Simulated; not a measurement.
# Scatterers in a linear C chain, part 2 of 6

Aim: how strongly do single defects scatter electrons in this chain?

DFT PBEsol, plane waves, PAW; relaxation of a chain's period (the session's first sound run).

So far. Step 2 (Relaxing the period): The cell's length comes to 1.281 Å with no moment. Step 3 (The wire at its relaxed period): At the computed energy nearest the Fermi level there are 2 channels a spin, and the thermal average gives 2.00 G₀.

### Step 4. Relaxing the junction, 18 atoms, defect OH placed at the side, top site

This step: DFT PBEsol, plane waves, PAW; relaxation of a junction in a chain, ends held.

System of this step: linear C chain, OH placed at the side, top site. The cell holds 18 atoms: 16 C, 1 O and 1 H. Its edges and angles: a = 7.500 Å, b = 7.500 Å, c = 20.498 Å, α = 90.0°, β = 90.0°, γ = 90.0°. Regions: held atoms, 7 atoms (7 C); free atoms, 11 atoms (9 C, 1 O and 1 H). Vacuum lies along a and b. The structure's axis is c.

11 atoms at the defect are free to relax, while 7 stay where the perfect chain has them, so that the ends still repeat as a lead.

Input file input.yaml:

```yaml
crystal:
  lattice:
    - [7.5, 0.0, 0.0]
    - [0.0, 7.5, 0.0]
    - [0.0, 0.0, 20.4980740398]
  atoms:
    - { symbol: C, position: [0.5, 0.5, 0.0] }
    - { symbol: C, position: [0.5, 0.5, 0.0625] }
    - { symbol: C, position: [0.5, 0.5, 0.125] }
    - { symbol: C, position: [0.5, 0.5, 0.1875] }
    - { symbol: C, position: [0.5, 0.5, 0.25] }
    - { symbol: C, position: [0.5, 0.5, 0.3125] }
    - { symbol: C, position: [0.5, 0.5, 0.375] }
    - { symbol: C, position: [0.5, 0.5, 0.4375] }
    - { symbol: C, position: [0.5, 0.5, 0.5] }
    - { symbol: C, position: [0.5, 0.5, 0.5625] }
    - { symbol: C, position: [0.5, 0.5, 0.625] }
    - { symbol: C, position: [0.5, 0.5, 0.6875] }
    - { symbol: C, position: [0.5, 0.5, 0.75] }
    - { symbol: C, position: [0.5, 0.5, 0.8125] }
    - { symbol: C, position: [0.5, 0.5, 0.875] }
    - { symbol: C, position: [0.5, 0.5, 0.9375] }
    - { symbol: O, position: [0.5, 0.683653333, 0.5], spin: 0.3 }
    - { symbol: H, position: [0.5, 0.812986667, 0.524392536] }
magnetization:
  spin_polarized: true
kpoints:
  mp_grid: { grid: [1, 1, 3] }
scf:
  occupations: { method: fermi_dirac, width: 0.05 }
hamiltonian:
  xc: pbesol
relax:
  constraints: [{ sites: [0, 1, 2, 3, 13, 14, 15] }]
  f_tol: 0.03
  max_steps: 40
```

Run with:

```bash
> dft run input.yaml --threads 4 --pin off --max-ram 8192MiB --backend cpu --events-out ev --progress --plain --runs-dir out
```

Numbers of over 12 decimals in the logs are rounded to 6 here.

Output:

```text
[...]
Crystal: 18 atoms, lattice volume = 1153.017 Å³
Basis set: ecut = 420 eV, 22581 PW (Γ), exchange–correlation on 108×108×288 points (8 copies of the dense FFT grid, shifted against one another)
Bands: 54, of which v1, the nominal top of the filled ones, is band 36 counted from 1 (35 counted from 0)
Symmetry: 2 space group operations
[...]
k-points: 2 of 3 (time reversal used)
[...]
Starting moments: Σ|m| = 0.3 μB on 1 of 18 sites
[...]
SCF iter   1: F=—  HF=-4513.849668 eV  |F-HF|=—  |Δ(HF+E_count)|=         —  Δρ=2.68e-2 (↑2.62e-2 ↓2.68e-2)  dr2=3.28e1  dr2_m=4.25e-2  M=0.187 μB ∫|m|=0.214 μB  β_m=0.30  ethr=3.10e-3  ⟨swp⟩=5.5  Hψ=1006  notcnv=0  defer=17
[...]
spin=Collinear: LDOS preconditioning applied to the charge; magnetization (m = ρ↑ − ρ↓) channel mixes plain (no charge-response kernel on spin).
SCF iter   2: F=—  HF=-4506.893224 eV  |F-HF|=—  |Δ(HF+E_count)|=    6.96e0  Δρ=1.74e-2 (↑1.70e-2 ↓1.74e-2)  dr2=1.58e1  dr2_m=2.53e-2  M=0.176 μB ∫|m|=0.199 μB  β_m=0.30  ethr=3.10e-3  ⟨swp⟩=2.0  Hψ=416  notcnv=0  defer=48
[...]
SCF iter  23: F=-4500.890283 eV  HF=-4500.890283 eV  |F-HF|=1.11e-8  |Δ(HF+E_count)|=   1.07e-7  Δρ=1.42e-6 (↑1.19e-6 ↓1.42e-6)  dr2=9.38e-9  dr2_m=1.72e-8  M=0.380 μB ∫|m|=0.990 μB  ethr=7.11e-11  ⟨swp⟩=3.0  Hψ=508  notcnv=0
at 5 of the mixer's solves, the last at iteration 17, it left a direction of its history that read negative out of its fit and stepped the other way along it
SCF 1 converged in 23 iterations: F = -4500.890283 eV  dr2 = 9.38e-9
[...]
relax step   1: F+E_penalty+E_count = -4500.89028330 eV  Δ(F+E_penalty+E_count) = +0.000e0 eV  max|allowed force component| = 1.015e1 eV/Å  Δτ_max = 0.0000 Å  (23 SCF iters, dr2 threshold 2.25e-5 eV, accepted)
[...]
Starting moments: Σ|m| = 0.3 μB on 1 of 18 sites; this step starts from the density that it was given
[...]
SCF iter  11: F=-4502.407550 eV  HF=-4502.407550 eV  |F-HF|=8.70e-8  |Δ(HF+E_count)|=   1.42e-6  Δρ=4.05e-6 (↑4.05e-6 ↓3.49e-6)  dr2=2.39e-7  dr2_m=9.14e-8  M=0.663 μB ∫|m|=1.692 μB  ethr=2.63e-9  ⟨swp⟩=1.0  Hψ=571  notcnv=0
SCF 2 converged in 11 iterations: F = -4502.407550 eV  dr2 = 2.39e-7
[...]
relax step   2: F+E_penalty+E_count = -4502.40754983 eV  Δ(F+E_penalty+E_count) = -1.517e0 eV  max|allowed force component| = 5.203e0 eV/Å  Δτ_max = 0.1901 Å  (11 SCF iters, dr2 threshold 1.00e-4 eV, accepted)
[...]
SCF iter   8: F=-4503.807226 eV  HF=-4503.807225 eV  |F-HF|=1.06e-6  |Δ(HF+E_count)|=   5.40e-5  Δρ=1.26e-5 (↑8.23e-6 ↓1.26e-5)  dr2=2.35e-6  dr2_m=6.26e-7  M=1.005 μB ∫|m|=2.377 μB  ethr=1.64e-8  ⟨swp⟩=2.0  Hψ=679  notcnv=0
SCF 3 converged in 8 iterations: F = -4503.807226 eV  dr2 = 2.35e-6
relax step   3: F+E_penalty+E_count = -4503.80722639 eV  Δ(F+E_penalty+E_count) = -1.400e0 eV  max|allowed force component| = 4.434e0 eV/Å  Δτ_max = 0.1946 Å  (8 SCF iters, dr2 threshold 1.00e-4 eV, accepted)
[...]
relax step   4: F+E_penalty+E_count = -4504.61605622 eV  Δ(F+E_penalty+E_count) = -8.088e-1 eV  max|allowed force component| = 2.807e0 eV/Å  Δτ_max = 0.1948 Å  (7 SCF iters, dr2 threshold 1.00e-4 eV, accepted)
[...]
relax step   5: F+E_penalty+E_count = -4504.86643051 eV  Δ(F+E_penalty+E_count) = -2.504e-1 eV  max|allowed force component| = 1.912e0 eV/Å  Δτ_max = 0.2000 Å  (9 SCF iters, dr2 threshold 1.00e-4 eV, accepted)
[...]
relax step   6: F+E_penalty+E_count = -4504.97737575 eV  Δ(F+E_penalty+E_count) = -1.109e-1 eV  max|allowed force component| = 4.773e-1 eV/Å  Δτ_max = 0.1933 Å  (9 SCF iters, dr2 threshold 1.00e-4 eV, accepted)
[...]
relax step   7: F+E_penalty+E_count = -4504.99112560 eV  Δ(F+E_penalty+E_count) = -1.375e-2 eV  max|allowed force component| = 1.290e-1 eV/Å  Δτ_max = 0.0585 Å  (13 SCF iters, dr2 threshold 1.42e-5 eV, accepted)
[...]
relax step   8: F+E_penalty+E_count = -4504.98678286 eV  Δ(F+E_penalty+E_count) = +4.343e-3 eV  max|allowed force component| = 2.768e-1 eV/Å  Δτ_max = 0.0797 Å  (16 SCF iters, dr2 threshold 1.04e-6 eV, rejected (line search))
SCF iter   1: F=—  HF=-4505.011628 eV  |F-HF|=—  |Δ(HF+E_count)|=         —  Δρ=1.28e-3 (↑1.19e-3 ↓1.28e-3)  dr2=4.05e-2  dr2_m=3.65e-4  M=0.967 μB ∫|m|=2.018 μB  β_m=0.30  ethr=5.89e-4  ⟨swp⟩=5.0  Hψ=607  notcnv=0  defer=37
[...]
SCF iter  18: F=-4504.996865 eV  HF=-4504.996865 eV  |F-HF|=3.24e-10  |Δ(HF+E_count)|=  1.59e-10  Δρ=2.10e-7 (↑1.98e-7 ↓2.10e-7)  dr2=1.69e-10  dr2_m=3.75e-10  M=0.968 μB ∫|m|=2.025 μB  ethr=6.73e-12  ⟨swp⟩=1.0  Hψ=572  notcnv=0
SCF 9 converged in 18 iterations: F = -4504.996865 eV  dr2 = 1.69e-10
relax step   9: F+E_penalty+E_count = -4504.99686542 eV  Δ(F+E_penalty+E_count) = -5.740e-3 eV  max|allowed force component| = 2.434e-2 eV/Å  Δτ_max = 0.0398 Å  (18 SCF iters, accepted)
SCF converged after 18 iterations
Magnetization: 0.9680 μB (35.9840 up, 35.0160 down)
Absolute magnetization: 2.0263 μB (∫|ρ↑−ρ↓|, with the PAW one-centre terms)
[...]
Per-site moments (μB) at R_I (Å): [(-0.030296, 0.528466), (0.064390, 0.528466), (-0.029682, 0.528466), (0.066077, 0.528466), (-0.028194, 0.525610), (0.061653, 0.525610), (-0.023893, 0.519987), (0.057158, 0.519987), (-0.023648, 0.565407), (0.055904, 0.522079), (-0.023350, 0.522079), (0.060511, 0.526687), (-0.027898, 0.526687), (0.064815, 0.528466), (-0.029439, 0.528466), (0.064006, 0.528466), (0.000284328, 0.403454), (0.000574416, 0.403454)]
Free energy (F): -4504.996865 eV
[...]
Internal energy: -4504.951265 eV  (E = F + TS)
E sigma→0 (E₀):  -4504.974065 eV
Entropy (-TS):   -0.045600 eV (-2.533 meV/atom)
Fermi energy:    -3.592733 eV
[...]
--- Forces (eV/Å), atoms counted from 1 ---
  atom   1  C      0.00000000     0.00099875     0.09172258
  atom   2  C      0.00000000    -0.00265424    -0.48270444
  atom   3  C      0.00000000    -0.01250414     0.98164175
  atom   4  C      0.00000000    -0.00894511     0.20056239
  atom   5  C      0.00000000     0.01108689     0.00116344
  atom   6  C      0.00000000     0.01288186     0.01141292
  atom   7  C      0.00000000     0.00079038    -0.02433922
  atom   8  C      0.00000000    -0.00958178     0.02081246
  atom   9  C      0.00000000     0.01532819     0.00201807
  atom  10  C      0.00000000    -0.01567816    -0.00965143
  atom  11  C      0.00000000     0.00267344    -0.00093236
  atom  12  C      0.00000000     0.00198287     0.00342138
  atom  13  C      0.00000000     0.01304129    -0.00466338
  atom  14  C      0.00000000    -0.00104683    -0.32729540
  atom  15  C      0.00000000    -0.01348691    -0.77091545
  atom  16  C      0.00000000    -0.00367212     0.30246952
  atom  17  O      0.00000000    -0.00118860    -0.00007009
  atom  18  H      0.00000000     0.01000125     0.00533788
  max |Σ_I F_I| component: 2.70e-5 eV/Å
--- Relaxed structure (9 steps of the walk, 8 accepted, 0 SCFs on fresh bases) ---
  F+E_penalty+E_count = -4504.99686542 eV   max|allowed force component| = 2.434e-2 eV/Å
  atoms:
    - { symbol: C, position: [0.5, 0.5, 0.0] }
    - { symbol: C, position: [0.5, 0.5, 0.0625] }
    - { symbol: C, position: [0.5, 0.5, 0.125] }
    - { symbol: C, position: [0.5, 0.5, 0.187500] }
    - { symbol: C, position: [0.5, 0.502099, 0.251239] }
    - { symbol: C, position: [0.5, 0.507125, 0.313374] }
    - { symbol: C, position: [0.5, 0.525153, 0.377427] }
    - { symbol: C, position: [0.5, 0.545742, 0.438461] }
    - { symbol: C, position: [0.5, 0.622434, 0.500044] }
    - { symbol: C, position: [0.5, 0.543770, 0.561224] }
    - { symbol: C, position: [0.5, 0.524984, 0.622585] }
    - { symbol: C, position: [0.5, 0.507681, 0.686580] }
    - { symbol: C, position: [0.5, 0.502458, 0.748840] }
    - { symbol: C, position: [0.5, 0.5, 0.8125] }
    - { symbol: C, position: [0.5, 0.5, 0.875000] }
    - { symbol: C, position: [0.5, 0.5, 0.9375] }
    - { symbol: O, position: [0.5, 0.805133, 0.498349] }
    - { symbol: H, position: [0.5, 0.847590, 0.543465] }
```

Wall time 95 s (4 threads of Arm Neoverse V2, shared host); peak memory 1.5 GiB.

Step by step:

| step | energy less that of the first step (eV) | largest force component (eV/Å) |
| --- | --- | --- |
| 1 | 0.0000 | 10.1526 |
| 2 | -1.5173 | 5.2031 |
| 3 | -2.9169 | 4.4343 |
| 4 | -3.7258 | 2.8071 |
| 5 | -3.9761 | 1.9125 |
| 6 | -4.0871 | 0.4773 |
| 7 | -4.1008 | 0.1290 |
| 8 | -4.0965 | 0.2768 |
| 9 | -4.1066 | 0.0243 |

Relaxation step 8 was tried and not accepted.

The run keeps the 2 symmetry operations that it works with, so distortions that break them were not tested.

The atoms that moved most (Å):

| atom | dx | dy | dz | length |
| --- | --- | --- | --- | --- |
| C9 | 0.000 | 0.918 | 0.001 | 0.918 |
| O17 | 0.000 | 0.911 | -0.034 | 0.912 |
| H18 | 0.000 | 0.260 | 0.391 | 0.469 |
| C8 | 0.000 | 0.343 | 0.020 | 0.344 |
| C10 | 0.000 | 0.328 | -0.026 | 0.329 |
| C7 | 0.000 | 0.189 | 0.050 | 0.195 |
| C11 | 0.000 | 0.187 | -0.049 | 0.194 |
| C12 | 0.000 | 0.058 | -0.019 | 0.061 |

This step gave:

```
energy at zero smearing : -4504.9741 eV
total moment            : 0.9680 μB
absolute moment         : 2.026 μB
```

The largest force component on a free atom ends at 0.024 eV/Å, under the limit of 0.03. O ends nearest to H at 0.98 Å and C at 1.37 Å. 1 atom of the wire itself, hydrogen apart, moved by over 0.45 Å, up to 0.92 Å.

(Continued in part 3 of 6.)

[Logs are printed without paths, hosts, clocks, repeated set-up lines and the standing remarks that a program may print on its own settings, such as how far it seeks lower states.]

[Hosts, paths, dates, database ids (printed as entryN), source tags and the programs' standing remarks are cut or masked in the printed files.]
